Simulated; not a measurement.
# Simulated STM of 1T-PdSTe, 2 layers, AA, part 2 of 3

Aim: Tersoff-Hamann images and vacuum spectra of 1T-PdSTe, 2 layers, AA.

Plane-wave DFT, r2SCAN-D4, built-in PAW (the session's first sound run).

So far, work function, upper face (eV): step 3 (images and spectra) 6.24.

### Step 4. Another functional: hamiltonian.xc = "lda"

This step: plane-wave DFT, LDA, built-in PAW; Tersoff-Hamann images, but for the change named below.

The geometry is kept and the functional is LDA; other changes against the main runs: but for the change named below files, cutoff 500 → 420 and no dispersion term, which doesn't act on the electrons.

input.yaml reads:

```yaml
crystal:
  lattice:
    - [3.7782517102, 0.0, 0.0]
    - [-1.8891258551, 3.272061963, 0.0]
    - [0.0, 0.0, 24.5687462939]
  atoms:
    - { symbol: Te, position: [0.6666666667, 0.3333333333, 0.3459679993] }
    - { symbol: Pd, position: [0.0, 0.0, 0.4074025535] }
    - { symbol: S, position: [0.3333333333, 0.6666666667, 0.4553360555] }
    - { symbol: Te, position: [0.6666666667, 0.3333333333, 0.5490429377] }
    - { symbol: Pd, position: [0.0, 0.0, 0.6066088785] }
    - { symbol: S, position: [0.3333333333, 0.6666666667, 0.6540320007] }
kpoints:
  mp_grid: { grid: [18, 18, 1] }
hamiltonian:
  xc: lda
scf:
  occupations: { method: fermi_dirac, width: 0.05 }
  convergence: { dr2_threshold: 1.0e-09 }
  n_extra_bands: 13
efield:
  axis: 3
  dipole_correction: true
  ramp_position: 0.97
  ramp_width: 0.06
output:
  band_densities: [{ e_range: [-2.0, 0] }, { e_range: [0, 2.0] }]
  write_potential: true
  write_density: true
  volumetric_format: npy
```

Command:

```bash
$ dft run input.yaml --threads 4 --pin off --max-ram 6144MiB --backend cpu --events-out ev --progress --plain --runs-dir out
```

Elapsed: 17 s, on 4 threads of Arm Neoverse V2, shared host; peak memory 1 GiB.

This step gave:

* energy at zero smearing: -29083.9001 eV
* work function, upper face: 6.216 eV
* work function, lower face: 4.656 eV
* dipole along the normal: -0.1066 e·Å
* decay constant at -2 V: 1.411 Å⁻¹
* decay constant at +2 V: 1.298 Å⁻¹
* step between the vacuum levels: 1.560 eV

Tip height over the top atom over a1 and a2. Constant current at the density 5.896e-04 e/Å^3, sample bias -2 V.

Ten even steps from '_' (1.98 Å) to '@' (2.79 Å):
```
____..::--==++++****##############****++++==--::..____
__..::--==++****######%%%%%%%%######****++==--::..____
..::--==++****####%%%%%%%%%%%%%%####****++==--::......
::--==++****##%%%%%%@@@@@@@@%%%%%%##****++==--::......
--==++****##%%%%%%@@@@@@@@@@%%%%%%##****++==--::::::::
==++****##%%%%@@@@@@@@@@@@@@@@%%%%##****++==--::::::--
==++**##%%%%@@@@@@@@@@@@@@@@@@%%%%##**++====--::::--==
++**####%%%%@@@@@@@@@@@@@@@@%%%%####**++==----::----==
****##%%%%@@@@@@@@@@@@@@@@@@%%%%##****++==--------==++
**####%%@@@@@@@@@@@@@@@@@@@@%%####**++====------====++
**##%%%%@@@@@@@@@@@@@@@@@@%%%%##****++==--------==++**
####%%%%@@@@@@@@@@@@@@@@%%%%####**++==----------==++**
####%%%%@@@@@@@@@@@@@@%%%%####**++====--------====++**
####%%%%%%%%@@@@%%%%%%%%####**++++==----::----==++++**
######%%%%%%%%%%%%%%######**++++==----::::----==++++**
**######%%%%%%%%######****++++==----::::::----==++++**
****##############******++====----::::::::----====++**
********************++++====----::::::::::----====++++
++++**********++++++====------::::::::::::------====++
==++++++++++++========------::::::::::::::------======
================------------------------------------==
------------------------------------------------------
::::::::::::::::::--------============--------::::::::
..........::::::----========++++++========----::::::..
______....::::----====++++++++++++++++====----::::....
______....::--====++++**************++++====--::....__
______..::--====++******########******++====--::..____
```
Columns: a1 from 0 to 0.963; rows upwards: a2 from 0 to 0.963.

Tip height over the top atom over a1 and a2. Constant current at the density 5.537e-04 e/Å^3, sample bias +2 V.

Ten even steps from '_' (2.22 Å) to '@' (2.72 Å):
```
____....::--==++++****##########****++++==--::....____
__....::--==++****################****++==--::....____
....::--==++****####%%%%%%%%%%####****++==--::....____
..::--==++**####%%%%%%%%%%%%%%%%####**++==--::........
::--==++**####%%%%@@@@@@@@@@%%%%####**++==--::::....::
--==++**####%%%%@@@@@@@@@@@@%%%%####**++==--::::..::::
==++****##%%%%@@@@@@@@@@@@@@%%%%##****++==--::::::::--
==++**##%%%%@@@@@@@@@@@@@@@@%%%%##**++==----::::::----
++**####%%@@@@@@@@@@@@@@@@@@%%####**++==----::::----==
++**##%%%%@@@@@@@@@@@@@@@@%%%%##**++++==--::::::--==++
**####%%%%@@@@@@@@@@@@@@%%%%####**++==----::::----==++
**####%%%%@@@@@@@@@@@@%%%%####**++==----::::::----==++
**####%%%%@@@@@@@@@@%%%%####**++====--::::::::--====++
**####%%%%%%%%%%%%%%%%####**++++==--::::::::::--==++++
**######%%%%%%%%%%######**++++==--::::::::::::--==++++
****################****++====--::::......::::--====++
++******######******++++====--::::........::::--====++
++++************++++++==----::::..........::::----==++
==++++++++++++++======----::::::........::::::----====
================--------::::::::......::::::::--------
--------------------::::::::::::::::::::::::::::------
::::::::::::::::::::::::::::::::::::::::::::::::::::::
..........::::::::::::--------------------::::::::::::
..............::::--------==========--------::::......
________....::::----========++++========----::::....__
________..::::----==++++++++++++++++++==----::::..____
______....::--====++++************++++====--::....____
```
Columns: a1 from 0 to 0.963; rows upwards: a2 from 0 to 0.963.

The work function comes to 6.22 eV, -0.03 eV from the first level.

### Step 5. Another functional: hamiltonian.xc = "pbe"

This step: plane-wave DFT, PBE, built-in PAW; Tersoff-Hamann images, but for the change named below.

The geometry is kept and the functional is PBE; other changes against the main runs: but for the change named below files, cutoff 500 → 420 and no dispersion term, which doesn't act on the electrons.

input.yaml: that of step 4 with these lines changed.

```diff
@@ -15,3 +15,3 @@
 hamiltonian:
-  xc: lda
+  xc: pbe
 scf:
```

The job ended after 17 s (4 threads; peak memory 1 GiB; 68 s of CPU time).

Numbers from this step:

```
energy at zero smearing        : -29710.8375 eV
work function, upper face      : 6.006 eV
work function, lower face      : 4.388 eV
dipole along the normal        : -0.1106 e·Å
decay constant at -2 V         : 1.386 Å⁻¹
decay constant at +2 V         : 1.266 Å⁻¹
step between the vacuum levels : 1.619 eV
```

Tip height over the top atom over a1 and a2. Constant current at the density 5.991e-04 e/Å^3, sample bias -2 V.

Ten even steps from '_' (1.95 Å) to '@' (2.79 Å):
```
____..::--==++****##################****++==--::..____
__..::--==++****####%%%%%%%%%%%%####****++==--::..____
..::--==++****####%%%%%%%%%%%%%%####****++==--::......
::--==++**####%%%%%%@@@@@@@@%%%%%%####**++==--::......
--==++**####%%%%@@@@@@@@@@@@@@%%%%####**++==--::::::::
==++****##%%%%@@@@@@@@@@@@@@@@%%%%##****++==--::::::--
++****##%%%%@@@@@@@@@@@@@@@@@@%%%%##****++==--::::--==
++**####%%@@@@@@@@@@@@@@@@@@@@%%####**++====------====
**####%%%%@@@@@@@@@@@@@@@@@@%%%%####**++==--------==++
**##%%%%@@@@@@@@@@@@@@@@@@@@%%%%##**++++==------==++++
**##%%%%@@@@@@@@@@@@@@@@@@%%%%##****++==--------==++**
####%%%%@@@@@@@@@@@@@@@@%%%%####**++====------====++**
####%%%%@@@@@@@@@@@@@@%%%%####**++++==--------==++++**
####%%%%%%@@@@@@@@%%%%%%####**++++==----------==++++**
####%%%%%%%%%%%%%%%%%%####**++++==----::::----==++++**
**######%%%%%%%%######****++++==----::::::----==++++**
**##################****++++==----::::::::----==++++**
********####********++++====----::::::::::----====++++
++**************++++++====----::::::::::::----====++++
++++++++++++++++======--------::::::::::--------======
==================--------------------------------====
------------------------------------------------------
::::::::::::::::--------================--------::::::
..........::::::----======++++++++++======----::::::..
______....::::--====++++++++++++++++++++====--::::....
______....::--====++++**************++++====--::....__
______..::--==++++******########******++++==--::..____
```
Columns: a1 from 0 to 0.963; rows upwards: a2 from 0 to 0.963.

Tip height over the top atom over a1 and a2. Constant current at the density 5.570e-04 e/Å^3, sample bias +2 V.

Ten even steps from '0' (2.20 Å) to '9' (2.73 Å):
```
001123455667777766554321100
011234566777777776654321100
112345677788888777654321100
223456778888888877654322111
234567788999998877654322112
345677889999998877654322122
456778899999998877654322223
456788999999998876544322234
567789999999998776543322334
567889999999988765543222345
677889999999887765433223345
677889999998877654332223345
677889999988776554322223455
677888888887765543222223455
677788888777655432211223455
667777777766554322111223455
566777776655443221111223445
556666665554332211111223345
455555554443322111111223344
444444444333222111112223334
333333333322222222222222333
222222222222222222222222222
211122222223333333333222222
111111122333344444333322111
000011223344455554443322110
000012234455555555544322100
000122344556666665544322100
```
Columns: a1 from 0 to 0.963; rows upwards: a2 from 0 to 0.963.

The work function comes to 6.01 eV, -0.24 eV from the first level.

### Step 6. Another functional: hamiltonian.xc = "hse06"

This step: plane-wave DFT, HSE06, built-in PAW; Tersoff-Hamann images, but for the change named below.

The geometry is kept and the functional is HSE06; other changes against the main runs: but for the change named below files, cutoff 500 → 420, k-mesh 18×18×1 → 8×8×1 and no dispersion term, which doesn't act on the electrons.

input.yaml: that of step 5 with these lines changed.

```diff
@@ -13,5 +13,5 @@
 kpoints:
-  mp_grid: { grid: [18, 18, 1] }
+  mp_grid: { grid: [8, 8, 1] }
 hamiltonian:
-  xc: pbe
+  xc: hse06
 scf:
```

Run time: 96 s. Hardware: 4 threads; peak memory 3.9 GiB; 6.1 min of CPU time.

Tip height over the top atom over a1 and a2. Constant current at the density 5.178e-04 e/Å^3, sample bias -2 V.

Values in Å, 12 rows by 16 columns, each cell a mean:
```
1.98 2.12 2.27 2.41 2.50 2.57 2.62 2.64 2.63 2.60 2.55 2.47 2.36 2.21 2.06 1.95
2.18 2.32 2.45 2.56 2.63 2.68 2.71 2.72 2.70 2.65 2.58 2.49 2.36 2.21 2.09 2.06
2.35 2.47 2.58 2.67 2.72 2.76 2.77 2.76 2.72 2.66 2.58 2.47 2.34 2.21 2.15 2.21
2.47 2.58 2.66 2.73 2.77 2.79 2.79 2.76 2.71 2.64 2.54 2.43 2.30 2.21 2.23 2.33
2.55 2.64 2.71 2.76 2.78 2.78 2.76 2.72 2.66 2.57 2.46 2.35 2.25 2.23 2.31 2.43
2.58 2.65 2.70 2.74 2.75 2.74 2.70 2.65 2.57 2.47 2.36 2.26 2.21 2.26 2.36 2.47
2.57 2.62 2.66 2.68 2.68 2.65 2.60 2.53 2.45 2.34 2.24 2.18 2.19 2.28 2.38 2.48
2.51 2.55 2.58 2.58 2.56 2.52 2.47 2.39 2.30 2.22 2.15 2.14 2.19 2.27 2.36 2.44
2.40 2.42 2.43 2.42 2.40 2.36 2.30 2.25 2.20 2.17 2.16 2.17 2.20 2.25 2.30 2.35
2.24 2.25 2.25 2.24 2.23 2.23 2.23 2.24 2.25 2.26 2.25 2.24 2.23 2.22 2.22 2.23
2.05 2.05 2.08 2.13 2.19 2.26 2.32 2.36 2.39 2.39 2.37 2.33 2.27 2.20 2.13 2.08
1.91 1.97 2.08 2.22 2.33 2.41 2.48 2.51 2.52 2.51 2.47 2.41 2.32 2.20 2.08 1.96
```
Columns: a1 from 0 to 0.963; rows upwards: a2 from 0 to 0.963.

The work function comes to 6.32 eV, +0.07 eV from the first level.

### Step 7. The same run with other settings

This step: plane-wave DFT, r2SCAN-D4, built-in PAW; Tersoff-Hamann images.

A run with a changed input: it repeats the earlier run that gave the images with kpoints.mp_grid.grid from [18, 18, 1] to [5, 5, 1]; its output block differs too.

input.yaml: that of step 6 with these lines changed.

```diff
@@ -13,5 +13,6 @@
 kpoints:
-  mp_grid: { grid: [8, 8, 1] }
+  mp_grid: { grid: [5, 5, 1] }
 hamiltonian:
-  xc: hse06
+  xc: r2scan
+  dispersion: d4
 scf:
```

Wall time 8.4 s (4 threads); peak memory 1.2 GiB.

| quantity | this run | earlier run | difference |
| --- | --- | --- | --- |
| work function, upper face (eV) | 6.278 | 6.245 | 0.033 |
| work function, lower face (eV) | 4.496 | 4.492 | 0.0036 |
| dipole along the normal (e·Å) | -0.1217 | -0.1197 | -0.0020 |
| decay constant at -2 V (Å⁻¹) | 1.442 | 1.438 | 0.0041 |
| corrugation at -2 V, setpoint from 2.5 Å (Å) | 0.8103 | 0.8318 | -0.021 |
| decay constant at +2 V (Å⁻¹) | 1.314 | 1.307 | 0.0068 |
| corrugation at +2 V, setpoint from 2.5 Å (Å) | 0.4939 | 0.4910 | 0.0029 |

What moves beyond 0.01 in its unit (for the dipole 0.5 % and 5e-5 e·Å, for corrugations under 0.1 Å a tenth of their size): dipole along the normal (-0.002 e·Å), work function, upper face (+0.033 eV) and corrugation at -2 V, setpoint from 2.5 Å (-0.0215 Å).

The change shows in the results, which are not taken further.

(Continued in part 3 of 3.)

[Logs are printed without paths, hosts, clocks, repeated set-up lines and the standing remarks that a program may print on its own settings, such as how far it seeks lower states.]

[Hosts, paths, dates, database ids (printed as entryN), source tags and the programs' standing remarks are cut or masked in the printed files.]
